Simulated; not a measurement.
Consider NiSe2 (1T sheet).

The cell holds 3 atoms: 1 Ni and 2 Se. Cell: a = 3.450 Å, b = 3.450 Å, c = 29.782 Å, α = 90.0°, β = 90.0°, γ = 120.0°. Vacuum lies along c.

```xyz
3
Lattice="0.0000 2.4395 2.4395 2.4395 -2.4395 0.0000 17.1947 17.1947 -17.1947" Properties=species:S:1:pos:R:3
Ni    5.4822    5.4822   -5.4822
Se    7.8109    5.3714   -5.3714
Se    5.5931    5.5931   -3.1536
```

The structure was relaxed with LDA. The structure was generated from a model, not taken from a measurement. The runs that relaxed it are not among those shown. The program's search for lower electronic states was switched off, so nothing shows that the state found is the lowest. PAW set soft_2, made with PBE.

A constrained-RPA run (non-magnetic LDA; Ni d + anion p, bands v9 to c2, 6×6×1 mesh, medium accuracy) builds 11 functions on bands 8.4 eV wide, with 18.0 electrons in the window. The bare on-site interaction is 25.4 eV and the bare J 0.87 eV.

Question: Estimate U, U′ and J.

On the Ni d shell, U = 9.04 eV (36 % of the bare value), U′ = 7.60 eV, J = 0.72 eV.

The parent state is non-magnetic and the interaction static (zero frequency); U depends on the window and the orbitals, so it belongs to this model alone. A window that holds the anion p bands defines a model with explicit ligands; its U belongs to that model and is not the U of DFT+U.

Cost of the run (SCF and constrained RPA, LDA, NiSe2, 3 atoms, k-mesh 12×12×1, cutoff 420 eV, screening k-mesh 6×6×1): 15 min of wall time on 4 threads of Arm Neoverse V2, shared host.

[Paths, hosts, dates, memory and timing lines, banners, echoed tables and standing remarks are left out of the program output.]

[Logs are printed without paths, hosts, clocks, repeated set-up lines and the standing remarks that a program may print on its own settings, such as how far it seeks lower states.]

[Runs of the session that timed out or met a known fault of the program may be left out.]

[Hosts, paths, dates, database ids (printed as entryN), source tags and the programs' standing remarks are cut or masked in the printed files.]
